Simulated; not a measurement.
# H on Cu(111): change of the work function, part 2 of 3

Wanted: Δφ(θ) for H/Cu(111), starting from the fcc site.

Plane-wave DFT, PBE, built-in PAW.

So far, work function, upper face (eV): step 2 (the clean slab) 4.79.

## Step 3: The covered slab, k-mesh 6×6×1, coverage 0.25 ML

System of this step: Cu16H (H/Cu(111)). The cell holds 17 atoms: 16 Cu and 1 H. Its edges and angles: a = 5.105 Å, b = 5.105 Å, c = 25.057 Å, α = 90.0°, β = 90.0°, γ = 60.0°. Vacuum lies along c.

The clean slab as it ended is repeated in the plane and the adsorbate is set on one face; the cell's size fixes the coverage, and the k-mesh shrinks with it to keep the sampling density about even. Adsorbate and upper layers relax, since the dipole depends on the height.

File input.yaml:

```yaml
crystal:
  lattice:
    - [5.1053109602, 1.0e-10, 0.0]
    - [2.5526554801, 4.4213289858, 0.0]
    - [0.0, 0.0, 25.0568728907]
  atoms:
    - { symbol: Cu, position: [0.0, 0.0, 0.3591828892] }
    - { symbol: Cu, position: [0.1666666667, 0.1666666667, 0.4423630403] }
    - { symbol: Cu, position: [0.3333333333, 0.3333333333, 0.5255431914] }
    - { symbol: Cu, position: [0.0, 0.0, 0.6087233424] }
    - { symbol: Cu, position: [0.0, 0.5, 0.3591828892] }
    - { symbol: Cu, position: [0.1666666667, 0.6666666667, 0.4423630403] }
    - { symbol: Cu, position: [0.3333333333, 0.8333333333, 0.5255431914] }
    - { symbol: Cu, position: [0.0, 0.5, 0.6087233424] }
    - { symbol: Cu, position: [0.5, 0.0, 0.3591828892] }
    - { symbol: Cu, position: [0.6666666667, 0.1666666667, 0.4423630403] }
    - { symbol: Cu, position: [0.8333333333, 0.3333333333, 0.5255431914] }
    - { symbol: Cu, position: [0.5, 0.0, 0.6087233424] }
    - { symbol: Cu, position: [0.5, 0.5, 0.3591828892] }
    - { symbol: Cu, position: [0.6666666667, 0.6666666667, 0.4423630403] }
    - { symbol: Cu, position: [0.8333333333, 0.8333333333, 0.5255431914] }
    - { symbol: Cu, position: [0.5, 0.5, 0.6087233424] }
    - { symbol: H, position: [0.1666666667, 0.1666666667, 0.6408171108] }
kpoints:
  mp_grid: { grid: [6, 6, 1] }
hamiltonian:
  xc: pbe
scf:
  occupations: { method: fermi_dirac, width: 0.1 }
  convergence: { dr2_threshold: 1.0e-08 }
efield:
  axis: 3
  dipole_correction: true
  ramp_position: 0.97
  ramp_width: 0.06
relax:
  f_tol: 0.02
  max_steps: 60
  constraints: [{ sites: [0, 1, 4, 5, 8, 9, 12, 13] }]
output:
  dos: { projected: true, e_range: [-8, 4] }
  write_potential: true
  write_density: true
  volumetric_format: npy
  elf: true
```

Launch:

```sh
$ dft run input.yaml --threads 4 --pin off --max-ram 6144MiB --backend cpu --events-out ev --progress --plain --runs-dir out
```

Numbers of over 12 decimals in the logs are rounded to 6 here.

Log:

```text
[...]
Crystal: 17 atoms, lattice volume = 565.590 Å³
Basis set: ecut = 420 eV, 11129 PW (Γ), exchange–correlation on 72×72×360 points (8 copies of the dense FFT grid, shifted against one another)
Bands: 183, of which v1, the nominal top of the filled ones, is band 153 counted from 1 (152 counted from 0)
Symmetry: 6 space group operations
[...]
k-points: 7 of 36 (time reversal used)
[...]
SCF iter   1: F=—  HF=-106015.114877 eV  |F-HF|=—  |Δ(HF+E_count)|=         —  Δρ=1.71e-3  dr2=9.09e-2  ethr=1.77e-3  p=0.030 e·Å  D=9.47e-3 V/Å  ΔV_dip=-0.24 eV  dr2_dipole=1.20e-2  V_vac-E_F(+/−)=4.47/4.71 eV  ⟨swp⟩=6.9  Hψ=5217  notcnv=0  defer=76
[...]
SCF iter  12: F=-106015.132543 eV  HF=-106015.132543 eV  |F-HF|=1.08e-7  |Δ(HF+E_count)|=   7.23e-8  Δρ=9.19e-7  dr2=7.25e-9  ethr=3.28e-12  p=0.009 e·Å  D=2.90e-3 V/Å  ΔV_dip=-0.07 eV  dr2_dipole=1.95e-12  V_vac-E_F(+/−)=4.72/4.79 eV  ⟨swp⟩=15.9  Hψ=10603  notcnv=0
SCF 1 converged in 12 iterations: F = -106015.132543 eV  dr2 = 7.25e-9
[...]
relax step   1: F+E_penalty+E_count = -106015.13254274 eV  Δ(F+E_penalty+E_count) = +0.000e0 eV  max|allowed force component| = 4.750e-1 eV/Å  Δτ_max = 0.0000 Å  (12 SCF iters, accepted)
[...]
iter 1 solved again at ethr=2.12e-6 eV; its pass at ethr=3.10e-3 eV (dr2=6.45e-3 eV) is discarded
[...]
SCF iter  10: F=-106015.162432 eV  HF=-106015.162432 eV  |F-HF|=1.21e-7  |Δ(HF+E_count)|=   1.20e-7  Δρ=1.53e-6  dr2=8.45e-9  ethr=3.28e-12  p=0.008 e·Å  D=2.47e-3 V/Å  ΔV_dip=-0.06 eV  dr2_dipole=7.11e-12  V_vac-E_F(+/−)=4.74/4.80 eV  ⟨swp⟩=11.6  Hψ=9860  notcnv=0
SCF 2 converged in 10 iterations: F = -106015.162432 eV  dr2 = 8.45e-9
relax step   2: F+E_penalty+E_count = -106015.16243173 eV  Δ(F+E_penalty+E_count) = -2.989e-2 eV  max|allowed force component| = 2.682e-1 eV/Å  Δτ_max = 0.0593 Å  (10 SCF iters, accepted)
SCF iter   1: F=—  HF=-106015.193325 eV  |F-HF|=—  |Δ(HF+E_count)|=         —  Δρ=2.96e-3  dr2=2.93e-2  ethr=7.65e-5  p=0.008 e·Å  D=2.47e-3 V/Å  ΔV_dip=-0.06 eV  dr2_dipole=5.78e-8  V_vac-E_F(+/−)=4.75/4.81 eV  ⟨swp⟩=4.0  Hψ=3015  notcnv=0  defer=118
[...]
SCF iter  12: F=-106015.183147 eV  HF=-106015.183147 eV  |F-HF|=2.83e-8  |Δ(HF+E_count)|=   7.61e-8  Δρ=6.98e-7  dr2=1.96e-9  ethr=3.28e-12  p=0.005 e·Å  D=1.70e-3 V/Å  ΔV_dip=-0.04 eV  dr2_dipole=1.90e-11  V_vac-E_F(+/−)=4.77/4.81 eV  ⟨swp⟩=9.4  Hψ=8378  notcnv=0
SCF 3 converged in 12 iterations: F = -106015.183147 eV  dr2 = 1.96e-9
relax step   3: F+E_penalty+E_count = -106015.18314681 eV  Δ(F+E_penalty+E_count) = -2.072e-2 eV  max|allowed force component| = 4.265e-2 eV/Å  Δτ_max = 0.1006 Å  (12 SCF iters, accepted)
SCF iter   1: F=—  HF=-106015.184353 eV  |F-HF|=—  |Δ(HF+E_count)|=         —  Δρ=5.94e-4  dr2=1.02e-3  ethr=2.01e-6  p=0.005 e·Å  D=1.70e-3 V/Å  ΔV_dip=-0.04 eV  dr2_dipole=6.75e-7  V_vac-E_F(+/−)=4.77/4.81 eV  ⟨swp⟩=3.0  Hψ=3317  notcnv=0  defer=118
[...]
SCF iter   9: F=-106015.183596 eV  HF=-106015.183596 eV  |F-HF|=2.72e-8  |Δ(HF+E_count)|=   3.91e-9  Δρ=1.05e-6  dr2=4.78e-9  ethr=3.28e-12  p=0.006 e·Å  D=1.76e-3 V/Å  ΔV_dip=-0.04 eV  dr2_dipole=2.78e-14  V_vac-E_F(+/−)=4.76/4.81 eV  ⟨swp⟩=8.3  Hψ=8893  notcnv=0
SCF 4 converged in 9 iterations: F = -106015.183596 eV  dr2 = 4.78e-9
relax step   4: F+E_penalty+E_count = -106015.18359565 eV  Δ(F+E_penalty+E_count) = -4.488e-4 eV  max|allowed force component| = 8.002e-3 eV/Å  Δτ_max = 0.0114 Å  (9 SCF iters, accepted)
NSCF: frozen V_eff on 7 k-points
[...]
WARN: The output density's exchange-correlation potential varies sharply where the density is thin. Do not read a vacuum level from v_tot or v_xc, or from such a field of the output density. On a cell that repeats whose density bears no net charge and no dipole along the vacuum's axis use v_es (v_loc + v_h of the components); under efield.dipole_correction with no amplitude use v_es + v_field, which holds any externa [...]
SCF converged after 9 iterations
Free energy (F): -106015.183596 eV
[...]
Internal energy: -106014.981597 eV  (E = F + TS)
E sigma→0 (E₀):  -106015.082596 eV
Entropy (-TS):   -0.201999 eV (-11.882 meV/atom)
Fermi energy:    2.499144 eV
Dipole field:    D = 0.001761 V/Å  (p = 0.005505 e·Å, saw-weighted, corrected)
Work function:   Φ+ = 4.7649 eV   Φ− = 4.8091 eV
[...]
--- Forces (eV/Å), atoms counted from 1 ---
  atom   1  Cu     0.00072848     0.00042059    -0.00768271
  atom   2  Cu    -0.00000000    -0.00000000     0.00142434
  atom   3  Cu     0.00007396     0.00004270    -0.00142270
  atom   4  Cu    -0.00327223    -0.00188922    -0.00484390
  atom   5  Cu     0.00000000    -0.00084118    -0.00768271
  atom   6  Cu    -0.07440231     0.04295619     0.00745204
  atom   7  Cu     0.00000000    -0.00008540    -0.00142270
  atom   8  Cu    -0.00000000     0.00377845    -0.00484390
  atom   9  Cu    -0.00072848     0.00042059    -0.00768271
  atom  10  Cu     0.00000000    -0.08591239     0.00745204
  atom  11  Cu    -0.00007396     0.00004270    -0.00142270
  atom  12  Cu     0.00327223    -0.00188922    -0.00484390
  atom  13  Cu     0.00000000    -0.00000000     0.00765904
  atom  14  Cu     0.07440231     0.04295619     0.00745204
  atom  15  Cu     0.00000000     0.00000000    -0.00341293
  atom  16  Cu     0.00000000    -0.00000000     0.00584367
  atom  17  H      0.00000000    -0.00000000     0.00800156
  max |Σ_I F_I| component: 2.39e-5 eV/Å
--- Band table (eV; the first three rows and the last of 7) ---
  k-point 0: bands = [... 149 lower, 2.2305, 2.2305, 2.2359, 2.8611, 3.2296, 3.2296, 3.5088, 3.8033, ... 26 higher]
  k-point 1: bands = [... 149 lower, 1.7918, 2.1595, 2.2983, 2.4586, 2.8862, 2.9563, 3.1331, 3.7599, ... 26 higher]
  k-point 2: bands = [... 149 lower, 1.7101, 2.1764, 2.3468, 2.3632, 2.8020, 2.9019, 3.5341, 4.0572, ... 26 higher]
  k-point 6: bands = [... 149 lower, 0.8718, 1.5007, 1.7904, 1.7971, 3.1331, 3.8228, 3.8363, 5.3422, ... 26 higher]
--- Relaxed structure (4 steps of the walk, 4 accepted, 0 SCFs on fresh bases) ---
  F+E_penalty+E_count = -106015.18359565 eV   max|allowed force component| = 8.002e-3 eV/Å
  atoms:
    - { symbol: Cu, position: [-1.7959490104491825e-17, -1.795949010449182e-17, 0.3591828892] }
    - { symbol: Cu, position: [0.166667, 0.166667, 0.442363] }
    - { symbol: Cu, position: [0.333261, 0.333261, 0.524693] }
    - { symbol: Cu, position: [0.000350982, 0.000350982, 0.610237] }
    - { symbol: Cu, position: [0.0, 0.5, 0.3591828892] }
    - { symbol: Cu, position: [0.166667, 0.666667, 0.442363] }
    - { symbol: Cu, position: [0.333261, 0.833477, 0.524693] }
    - { symbol: Cu, position: [0.000350982, 0.499298, 0.610237] }
    - { symbol: Cu, position: [0.5, -1.7959490104087922e-17, 0.3591828892] }
    - { symbol: Cu, position: [0.666667, 0.166667, 0.442363] }
    - { symbol: Cu, position: [0.833477, 0.333261, 0.524693] }
    - { symbol: Cu, position: [0.499298, 0.000350982, 0.610237] }
    - { symbol: Cu, position: [0.500000, 0.500000, 0.3591828892] }
    - { symbol: Cu, position: [0.666667, 0.666667, 0.442363] }
    - { symbol: Cu, position: [0.833333, 0.833333, 0.528191] }
    - { symbol: Cu, position: [0.500000, 0.500000, 0.606383] }
    - { symbol: H, position: [0.166667, 0.166667, 0.647042] }
```

Elapsed: 93 s, on 4 threads of Arm Neoverse V2, shared host; peak memory 2.6 GiB; 6.1 min of CPU time.

Relaxation path:

```csv
step,energy less that of the first step (eV),largest force component (eV/Å)
1,0.0000,0.4750
2,-0.0299,0.2682
3,-0.0506,0.0427
4,-0.0511,0.0080
```

Forces are held to the 6 operations that the run works with; a distortion that breaks them can't arise in this run.

The atoms that moved most (Å):

```csv
atom,dx,dy,dz,length
H17,0.000,0.000,0.156,0.156
Cu15,0.000,0.000,0.066,0.066
Cu16,0.000,0.000,-0.059,0.059
Cu12,-0.003,0.002,0.038,0.038
Cu8,0.000,-0.003,0.038,0.038
Cu4,0.003,0.002,0.038,0.038
Cu7,0.000,0.001,-0.021,0.021
Cu3,-0.001,0.000,-0.021,0.021
```

Final coordinates:

```xyz
17
Lattice="5.1053 0.0000 0.0000 2.5527 4.4213 0.0000 0.0000 0.0000 25.0569" Properties=species:S:1:pos:R:3
Cu    0.0000    0.0000    9.0000
Cu    1.2763    0.7369   11.0842
Cu    2.5521    1.4735   13.1472
Cu    0.0027    0.0016   15.2906
Cu    1.2763    2.2107    9.0000
Cu    2.5527    2.9476   11.0842
Cu    3.8290    3.6851   13.1472
Cu    1.2763    2.2076   15.2906
Cu    2.5527    0.0000    9.0000
Cu    3.8290    0.7369   11.0842
Cu    5.1059    1.4735   13.1472
Cu    2.5500    0.0016   15.2906
Cu    3.8290    2.2107    9.0000
Cu    5.1053    2.9476   11.0842
Cu    6.3816    3.6844   13.2348
Cu    3.8290    2.2107   15.1941
H     1.2763    0.7369   16.2129
```

Numbers from this step:

```yaml
energy_at_zero_smearing: -106015.0826 eV
work_function_upper_face: 4.765 eV
work_function_lower_face: 4.809 eV
dipole_along_the_normal: 0.005505 e·Å
step_between_the_vacuum_levels: -0.04414 eV
```

Running mean over 2.084 Å of the planar mean; the ramp of the sawtooth is left out. Table of electron's electrostatic potential energy less the Fermi level by z:

```csv
z (Å),electron's electrostatic potential energy less the Fermi level (eV)
4,4.81
5,4.80
6,4.76
7,4.12
8,-2.74
9,-8.54
10,-8.79
11,-8.84
12,-8.80
13,-8.80
14,-8.68
15,-8.82
16,-5.81
17,3.00
18,4.65
19,4.76
20,4.76
21,4.76
```

The density of states has structure finer than the step of the table below, so its rows give means over 0.25 eV, whole bins alone (the curve runs from -8 to 1.98 eV). Peaks (eV: height): -2.890: 108, -2.740: 108, -2.680: 67.6, -2.350: 82.7, -1.980: 80.4, -1.740: 90.2, -1.680: 115.

The density of states by energy, zero at the Fermi level; means over each step:

```
energy (eV)  density of states (states/eV a cell)
      -7.75                                  2.24
      -7.50                                  3.22
      -7.25                                  2.28
      -7.00                                  2.47
      -6.75                                  1.05
      -6.50                                  4.17
      -6.25                                  4.02
      -6.00                                  3.19
      -5.75                                  1.56
      -5.50                                  5.68
      -5.25                                  7.54
      -5.00                                  5.68
      -4.75                                  17.0
      -4.50                                  14.4
      -4.25                                  30.7
      -4.00                                  29.2
      -3.75                                  27.8
      -3.50                                  30.4
      -3.25                                  38.4
      -3.00                                  65.2
      -2.75                                  73.3
      -2.50                                  43.3
      -2.25                                  52.5
      -2.00                                  67.7
      -1.75                                  73.2
      -1.50                                  47.2
      -1.25                                  9.78
      -1.00                                  7.75
      -0.75                                  6.54
      -0.50                                  5.24
      -0.25                                  5.43
       0.00                                  6.60
       0.25                                  3.54
       0.50                                  6.31
       0.75                                  3.74
       1.00                                  3.97
       1.25                                  5.14
       1.50                                  4.76
       1.75                                  4.77
```

Projected DOS per atom over height of the atomic layer and energy from the Fermi level. Layers: Cu4 Cu4 Cu4 Cu4 H from below.

Ten even steps from '_' (0.05 states/eV) to '@' (5.05 states/eV), each cell a mean:
```
__________
__________
__________
__________
__________
__________
__________
======::__
@@##%%%%__
##++++##__
@@****@@__
==++++++__
--======__
::====::__
..::::..__
__________
__________
__________
__________
__________
__________
__________
```
Columns: height of the atomic layer (Å) from 9 to 16.2 (not evenly spaced); rows upwards: energy from the Fermi level (eV) from -7.96 to 1.95.

Valence density in the ca plane at fractional y = 0.167, with atoms of Cu and H within 0.2 Å of it. It is the smooth field of the valence electrons, not physical close to the nuclei.

Ten steps, logarithmic in the rise over the least value, from '0' (0 e/Å³) to '9' (41 e/Å³), each cell a mean:
```
00123210111001232111232100000000000000000000
00122110111101232111222100000000000000000000
00011111244211111101111000000000000000000000
00001111588410111000010000000000000000000000
00000012699510000000000000000000000000000000
00011111577410111000110000000000000000000000
00112111233111111101121000000000000000000000
00123210111001232111232100000000000000000000
00122110111101232111222100000000000000000000
00011111244211111101111110000000000000000000
00001011588411111000011210000000000000000000
00000012699510000000011221000000000000000000
00011111577411111000111210000000000000000000
00112111233111111101121100000000000000000000
```
Columns run along c (16.0 Å, from fractional 0.31 to 0.95 of the cell), rows up along a (5.1 Å). Atoms in or near the plane, at fractional coordinates: Cu at (0.44, 0.17), Cu at (0.44, 0.67), H at (0.65, 0.17).

Electrostatic potential energy in the ca plane at fractional y = 0.167, with atoms of Cu and H within 0.2 Å of it. With pseudopotentials it is smooth inside the atoms' cores, unlike the true potential.

Ten even steps from '0' (-37 eV) to '9' (7 eV), each cell a mean:
```
99743689888898535887535899999999999999999999
99754689888898545888546899999999999999999999
99877888523688767898778999999999999999999999
99988986100279888999889999999999999999999999
99999986000079999999999999999999999999999999
99988887100279888999888999999999999999999999
99866788644788767898767899999999999999999999
99743689888898535887535899999999999999999999
99754689888898545888546899999999999999999999
99877888523688767898777899999999999999999999
99988986100278888999888559999999999999999999
99999985000079999999987128999999999999999999
99988887100278888999888669999999999999999999
99866788644788767898767899999999999999999999
```
Columns run along c (16.0 Å, from fractional 0.31 to 0.95 of the cell; values clipped at the 3rd and 97th percentile), rows up along a (5.1 Å). Atoms in or near the plane, at fractional coordinates: Cu at (0.44, 0.17), Cu at (0.44, 0.67), H at (0.65, 0.17).

ELF in the ca plane at fractional y = 0.167, with atoms of Cu and H within 0.2 Å of it. It is the smooth field of the valence electrons, not physical close to the nuclei.

Ten even steps from '0' (0.00) to '9' (0.99), each cell a mean:
```
11111112222221111121111122100000000000000000
11111112111221111121111111000000000000000000
12111121122122111121111111000000000000000000
22222221255212222222222221000000000000000000
22222221377212222222222221000000000000000000
12222221244212222222222221000000000000000000
11111121111122111121111111000000000000000000
11111112222221111121111111000000000000000000
11111112211221111121111122100000000000000000
12111121122122111121112466420000000000000000
22222221255212222221126999741000000000000000
22222221377212222221237999841000000000000000
12222221244212222221125899731000000000000000
11111121111122111121112355310000000000000000
```
Columns run along c (16.0 Å, from fractional 0.31 to 0.95 of the cell), rows up along a (5.1 Å). Atoms in or near the plane, at fractional coordinates: Cu at (0.44, 0.17), Cu at (0.44, 0.67), H at (0.65, 0.17).

The relaxation took 4 steps and lowered the energy by 0.051 eV; the largest force on the free atoms ends at 0.0080 eV/Å.

By hand: a sheet of dipoles makes a step −p/(ε₀A) in the electron's potential. With e/ε₀ = 180.95 V·Å, p = 0.005505 e·Å and A = 22.57 Å², that is −180.95 × (0.005505) / 22.57 = -0.044 eV, and the two vacuum levels of the run differ by -0.044 eV.

The covered face has 4.76 eV, -0.02 eV against the clean one; the bare back face has moved by +0.02 eV, a measure of how thin the slab is.

(Part 2 of 3 ends here.)

[Logs are printed without paths, hosts, clocks, repeated set-up lines and the standing remarks that a program may print on its own settings, such as how far it seeks lower states.]

[Hosts, paths, dates, database ids (printed as entryN), source tags and the programs' standing remarks are cut or masked in the printed files.]

[Maps of the electrostatic potential energy from the program leave out the sawtooth potential of an applied field or a dipole correction, so their vacuum need not be flat; planar profiles and work functions include it.]

[The density of states shown here was stored with 400 of the rows of the run's finer table, so its peaks can read low, often by over a quarter, or be missed, and its means over a window can be off by a tenth or more.]
